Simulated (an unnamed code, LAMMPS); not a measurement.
# How settings change the result for Na+ FSI- in dimethoxyethane and ethylene carbonate and a fluorinated ether (TTE) at 350 K (144 atoms), part 2 of 5

Aim: see how far forces, energy, pressure and gap of Na+ FSI- in dimethoxyethane and ethylene carbonate and a fluorinated ether (TTE) at 350 K (144 atoms) move when the settings change, and what each change costs. A setting counts as converged where the r.m.s. difference of forces stays under 1 % of the r.m.s. force.

unnamed code; Kohn-Sham DFT, PBE+D4, PAW (set soft_2), plane waves.

The cell: 36 F, 34 C, 22 O, 44 H, 2 N, 4 S and 2 Na. The network of contacts between molecules at the start is that of the classical potential that made the cell. The density was typed from a rule of thumb and may lie off the real one at this temperature. Sampling is at Γ alone, for a cell whose shortest periodic width is 12 Å.

So far. Step 4 (Support functions medium): Forces differ from the reference by 5.5 meV/Å r.m.s., 0.62 % of their size, within a tolerance of 1 %; the energy by -5.7 meV/atom and the pressure by -0.021 GPa. It took 2.4 min and 18 cycles; the reference's time can't be set against it, since the two runs asked for unlike analyses.

## Step 5: Functional revPBE+D4

This functional strengthens the gradient correction of exchange, which tends to weaken binding against PBE. Besides, the parameters of the dispersion term change with the functional.

This step: Kohn-Sham DFT, revPBE+D4, PAW (set soft_2), plane waves (unnamed code).

Input file input.yaml:

```yaml
crystal:
  lattice:
    - [12.40461, 0.0, 0.0]
    - [0.0, 12.40461, 0.0]
    - [0.0, 0.0, 12.40461]
  atoms:
    [... the 144 atom lines of step 3 ...]
kpoints:
  mp_grid: { grid: [1, 1, 1] }
hamiltonian:
  xc: revpbe
  dispersion: d4
scf:
  occupations: { method: fixed }
output:
  forces: true
  stress: true
  populations: true
  dos:
    method: { smearing: { sigma: 0.15 } }
    de: 0.1
    projected: { site_lists: { C: [C], F: [F], H: [H], "N": ["N"], Na: [Na] } }
  eigenvalues: true
```

Launch:

```sh
$ dft run input.yaml --threads 8 --pin off --max-ram 15872MiB --backend cpu --events-out ev --progress --plain --runs-dir out
```

Log:

```text
[...]
Crystal: 144 atoms, lattice volume = 1908.751 Å³
Basis set: ecut = 420 eV, 37385 PW (Γ), exchange–correlation on 180×180×180 points (8 copies of the dense FFT grid, shifted against one another)
Bands: 452, of which v1, the nominal top of the filled ones, is band 308 counted from 1 (307 counted from 0)
Symmetry: 1 space group operations
[...]
k-points: 1
[...]
SCF iter   1: F=—  HF=-58283.803192 eV  |F-HF|=—  |Δ(HF+E_count)|=         —  Δρ=6.79e-3  dr2=1.06e0  ethr=1.77e-3  ⟨swp⟩=4.0  Hψ=1699  notcnv=0  defer=141
[...]
SCF iter  10: F=—  HF=-58283.463290 eV  |F-HF|=—  |Δ(HF+E_count)|=   5.62e-7  Δρ=3.46e-6  dr2=2.13e-7  ethr=1.46e-10  ⟨swp⟩=2.0  Hψ=618  notcnv=0  defer=142
SCF iter  11: F=-58283.463290 eV  HF=-58283.463290 eV  |F-HF|=3.16e-8  |Δ(HF+E_count)|=   1.23e-7  Δρ=9.72e-7  dr2=2.15e-8  ethr=1.62e-11  ⟨swp⟩=17.0  Hψ=2727  notcnv=0
[...]
SCF 1 converged in 11 iterations: F = -58283.463290 eV  dr2 = 2.15e-8
[...]
SCF converged after 11 iterations
Free energy (F): -58283.463290 eV
[...]
Internal energy: -58283.463290 eV  (E = F + TS)
E sigma→0 (E₀):  -58283.463290 eV
Fermi energy:    0.010123 eV
[...]
Σ components = -58283.463290   (vs F -58283.463290, Δ=0.00e0)
--- Forces (eV/Å), atoms counted from 1 ---
  atom   1  F     -1.02398930    -0.61107493    -0.28915140
  atom   2  C      1.07532999     0.90031781    -1.83595594
  atom   3  F     -1.17902242     0.45106692     1.09596729
  atom   4  C     -1.60622959    -0.71917348     1.54483655
[...]
atom 144  Na     0.97977872     2.63345770    -1.72471650
  max |Σ_I F_I| component: 9.38e-5 eV/Å
--- Stress (GPa, compression-positive) ---
        3.119906      -0.382031      -0.879766
       -0.382031       2.766054       0.259583
       -0.879766       0.259583       4.500199
  P = ⅓ Tr σ = 3.4621 GPa (34.621 kbar)
--- Band table (eV) ---
[...]
--- Löwdin populations: 144 sites ---
  site symbol       q [e]
     0      F      7.2363
     1      C      3.5223
     2      F      7.2519
[...]
143     Na      8.2107
  spilling = 0.012471 (of n_electrons = 616.000000)
```

Elapsed: 25 s, on 8 threads of Arm Neoverse V1, shared host; peak memory 2.8 GiB.

Forces differ from the reference by 132 meV/Å r.m.s., 15 % of their size; the pressure by +1.1 GPa and the gap by +0.093 eV. The program warns that the dispersion model switches parameters near this geometry, so part of the change in forces and pressure may be an artefact.

## Step 6: Functional BLYP+D4

BLYP pairs Becke exchange with LYP correlation, a common choice for molecules and liquids; it tends to underbind solids. Besides, the parameters of the dispersion term change with the functional.

This step: Kohn-Sham DFT, BLYP+D4, PAW (set soft_2), plane waves (unnamed code).

input.yaml: that of step 5 with these lines changed.

```diff
@@ -10,3 +10,3 @@
 hamiltonian:
-  xc: revpbe
+  xc: blyp
   dispersion: d4
@@ -19,3 +19,3 @@
   dos:
-    method: { smearing: { sigma: 0.15 } }
+    method: { smearing: { sigma: 0.1 } }
     de: 0.1
```

Log:

```text
[...]
Crystal: 144 atoms, lattice volume = 1908.751 Å³
Basis set: ecut = 420 eV, 37385 PW (Γ), exchange–correlation on 180×180×180 points (8 copies of the dense FFT grid, shifted against one another)
Bands: 452, of which v1, the nominal top of the filled ones, is band 308 counted from 1 (307 counted from 0)
Symmetry: 1 space group operations
[...]
k-points: 1
[...]
SCF iter   1: F=—  HF=-59659.736164 eV  |F-HF|=—  |Δ(HF+E_count)|=         —  Δρ=1.26e-1  dr2=1.17e2  ethr=1.77e-3  ⟨swp⟩=10.0  Hψ=4501  notcnv=0  defer=142
[...]
SCF iter  13: F=—  HF=-58322.812711 eV  |F-HF|=—  |Δ(HF+E_count)|=   4.79e-8  Δρ=2.97e-6  dr2=1.49e-7  ethr=1.07e-10  ⟨swp⟩=4.0  Hψ=642  notcnv=0  defer=142
SCF iter  14: F=-58322.812711 eV  HF=-58322.812711 eV  |F-HF|=3.81e-9  |Δ(HF+E_count)|=  6.26e-10  Δρ=1.33e-6  dr2=2.68e-8  ethr=1.62e-11  ⟨swp⟩=25.0  Hψ=4299  notcnv=0
[...]
SCF 1 converged in 14 iterations: F = -58322.812711 eV  dr2 = 2.68e-8
[...]
SCF converged after 14 iterations
Free energy (F): -58322.812711 eV
[...]
Internal energy: -58322.812711 eV  (E = F + TS)
E sigma→0 (E₀):  -58322.812711 eV
Fermi energy:    0.051717 eV
[...]
Σ components = -58322.812711   (vs F -58322.812711, Δ=0.00e0)
--- Forces (eV/Å), atoms counted from 1 ---
  atom   1  F     -1.05213400    -0.62553662    -0.43786935
  atom   2  C      0.99981700     1.09948819    -1.67649155
  atom   3  F     -1.03631567     0.40274606     1.04608005
  atom   4  C     -1.53182345    -0.62441821     1.30295127
[...]
atom 144  Na     0.97789467     2.70872488    -1.66406190
  max |Σ_I F_I| component: 7.97e-5 eV/Å
--- Stress (GPa, compression-positive) ---
        3.149800      -0.382381      -0.843430
       -0.382381       2.720637       0.151252
       -0.843429       0.151252       4.517300
  P = ⅓ Tr σ = 3.4626 GPa (34.626 kbar)
--- Band table (eV) ---
[...]
--- Löwdin populations: 144 sites ---
  site symbol       q [e]
     0      F      7.2415
     1      C      3.5094
     2      F      7.2567
[...]
143     Na      8.2216
  spilling = 0.012450 (of n_electrons = 616.000000)
```

The job ended after 37 s (8 threads; peak memory 2.8 GiB; 4.6 min of CPU time).

Forces differ from the reference by 191 meV/Å r.m.s., 21 % of their size; the pressure by +1.1 GPa and the gap by +0.041 eV. The program warns that the dispersion model switches parameters near this geometry, so part of the change in forces and pressure may be an artefact.

## Step 7: Accuracy high

The program's preset is set to high. The cutoff stays at 420 eV, so this doesn't test the plane-wave basis.

This step: Kohn-Sham DFT, PBE+D4, PAW (set soft_2), plane waves (unnamed code).

input.yaml: that of step 6 with these lines changed.

```diff
@@ -10,3 +10,3 @@
 hamiltonian:
-  xc: blyp
+  xc: pbe
   dispersion: d4
@@ -19,3 +19,3 @@
   dos:
-    method: { smearing: { sigma: 0.1 } }
+    method: { smearing: { sigma: 0.15 } }
     de: 0.1
@@ -23 +23,2 @@
   eigenvalues: true
+accuracy: high
```

Log:

```text
[...]
Crystal: 144 atoms, lattice volume = 1908.751 Å³
Basis set: ecut = 420 eV, 37385 PW (Γ), exchange–correlation on 192×192×192 points (8 copies of the dense FFT grid, shifted against one another)
Bands: 452, of which v1, the nominal top of the filled ones, is band 308 counted from 1 (307 counted from 0)
Symmetry: 1 space group operations
[...]
k-points: 1
[...]
SCF iter   1: F=—  HF=-58136.830859 eV  |F-HF|=—  |Δ(HF+E_count)|=         —  Δρ=5.87e-3  dr2=9.04e-1  ethr=1.77e-3  ⟨swp⟩=4.0  Hψ=1702  notcnv=0  defer=139
[...]
SCF iter  13: F=—  HF=-58136.493366 eV  |F-HF|=—  |Δ(HF+E_count)|=   2.64e-9  Δρ=2.88e-7  dr2=1.48e-9  ethr=1.00e-12  ⟨swp⟩=5.0  Hψ=1657  notcnv=0
SCF iter  14: F=-58136.493366 eV  HF=-58136.493366 eV  |F-HF|=4.37e-11  |Δ(HF+E_count)|=  2.18e-10  Δρ=9.70e-8  dr2=2.14e-10  ethr=1.00e-12  ⟨swp⟩=5.0  Hψ=1480  notcnv=0
[...]
SCF 1 converged in 14 iterations: F = -58136.493366 eV  dr2 = 2.14e-10
[...]
SCF converged after 14 iterations
Free energy (F): -58136.493366 eV
[...]
Internal energy: -58136.493366 eV  (E = F + TS)
E sigma→0 (E₀):  -58136.493366 eV
Fermi energy:    -0.090158 eV
[...]
Σ components = -58136.493366   (vs F -58136.493366, Δ=0.00e0)
--- Forces (eV/Å), atoms counted from 1 ---
  atom   1  F     -0.88720119    -0.57196833    -0.15264855
  atom   2  C      1.05565805     0.72787094    -1.86977382
  atom   3  F     -1.32284288     0.54159536     1.09784337
  atom   4  C     -1.61939663    -0.74154530     1.57078193
[...]
atom 144  Na     0.63187618     1.06925402    -1.18034314
  max |Σ_I F_I| component: 8.12e-6 eV/Å
--- Stress (GPa, compression-positive) ---
        2.085959      -0.498389      -0.927720
       -0.498389       1.636824       0.390603
       -0.927720       0.390603       3.456122
  P = ⅓ Tr σ = 2.3930 GPa (23.930 kbar)
--- Band table (eV) ---
[...]
--- Löwdin populations: 144 sites ---
  site symbol       q [e]
     0      F      7.2346
     1      C      3.5286
     2      F      7.2504
[...]
143     Na      8.2182
  spilling = 0.012327 (of n_electrons = 616.000000)
```

Elapsed: 32 s, on 8 threads; peak memory 2.9 GiB; 3.9 min of CPU time.

Forces differ from the reference by 0.008 meV/Å r.m.s., 9.0e-4 % of their size, well within a tolerance of 1 %.

## Step 8: Cutoff 600 eV

The basis is enlarged, to see how much basis error the reference still holds. It goes from 420 to 600 eV.

input.yaml, the sections that differ from step 7:

```yaml
output:
  forces: true
  stress: true
  populations: intrinsic
  dos:
    method: { smearing: { sigma: 0.08 } }
    de: 0.1
    projected: { site_lists: { C: [C], F: [F], H: [H], "N": ["N"], Na: [Na] } }
  eigenvalues: true
basis:
  ecutwfc: "600 eV"
# crystal, kpoints, hamiltonian, scf: as in step 7
# accuracy: removed
```

Log:

```text
[...]
Crystal: 144 atoms, lattice volume = 1908.751 Å³
Basis set: ecut = 600 eV, 63581 PW (Γ), exchange–correlation on 200×200×200 points (8 copies of the dense FFT grid, shifted against one another)
Bands: 452, of which v1, the nominal top of the filled ones, is band 308 counted from 1 (307 counted from 0)
Symmetry: 1 space group operations
[...]
k-points: 1
[...]
SCF iter   1: F=—  HF=-58137.444428 eV  |F-HF|=—  |Δ(HF+E_count)|=         —  Δρ=5.92e-3  dr2=9.06e-1  ethr=1.77e-3  ⟨swp⟩=4.0  Hψ=1702  notcnv=0  defer=139
[...]
SCF iter  10: F=—  HF=-58137.101878 eV  |F-HF|=—  |Δ(HF+E_count)|=   1.33e-7  Δρ=3.55e-6  dr2=2.36e-7  ethr=1.52e-10  ⟨swp⟩=2.0  Hψ=582  notcnv=0  defer=140
SCF iter  11: F=-58137.101878 eV  HF=-58137.101878 eV  |F-HF|=9.08e-9  |Δ(HF+E_count)|=   1.76e-8  Δρ=1.15e-6  dr2=2.90e-8  ethr=1.62e-11  ⟨swp⟩=16.0  Hψ=2911  notcnv=0
[...]
SCF 1 converged in 11 iterations: F = -58137.101878 eV  dr2 = 2.90e-8
[...]
SCF converged after 11 iterations
Free energy (F): -58137.101878 eV
[...]
Internal energy: -58137.101878 eV  (E = F + TS)
E sigma→0 (E₀):  -58137.101878 eV
Fermi energy:    -0.090962 eV
[...]
Σ components = -58137.101878   (vs F -58137.101878, Δ=0.00e0)
--- Forces (eV/Å), atoms counted from 1 ---
  atom   1  F     -0.88190001    -0.56944147    -0.14741686
  atom   2  C      1.05854362     0.73513267    -1.87867251
  atom   3  F     -1.32617375     0.54437976     1.09777987
  atom   4  C     -1.61789952    -0.74803277     1.57790970
[...]
atom 144  Na     0.63199731     1.06917467    -1.18082613
  max |Σ_I F_I| component: 8.55e-5 eV/Å
--- Stress (GPa, compression-positive) ---
        2.068661      -0.496468      -0.928027
       -0.496468       1.614360       0.388279
       -0.928027       0.388279       3.443676
  P = ⅓ Tr σ = 2.3756 GPa (23.756 kbar)
--- Band table (eV) ---
[...]
--- intrinsic populations: 144 sites ---
  site symbol       q [e]
     0      F      7.2787
     1      C      3.6116
     2      F      7.2883
[...]
143     Na      8.2193
  spilling = 0.000000 (of n_electrons = 616.000000)
```

Elapsed: 41 s, on 8 threads; peak memory 4.3 GiB.

Forces differ from the reference by 4.7 meV/Å r.m.s., 0.53 % of their size, within a tolerance of 1 %; the energy by -4.2 meV/atom. It took 41 s and 11 cycles; the reference's time can't be set against it, since the two runs asked for unlike analyses.

(Continued in part 3 of 5.)

[Logs are printed without paths, hosts, clocks, repeated set-up lines and the standing remarks that a program may print on its own settings, such as how far it seeks lower states.]

[Hosts, paths, dates, database ids (printed as entryN), source tags and the programs' standing remarks are cut or masked in the printed files.]
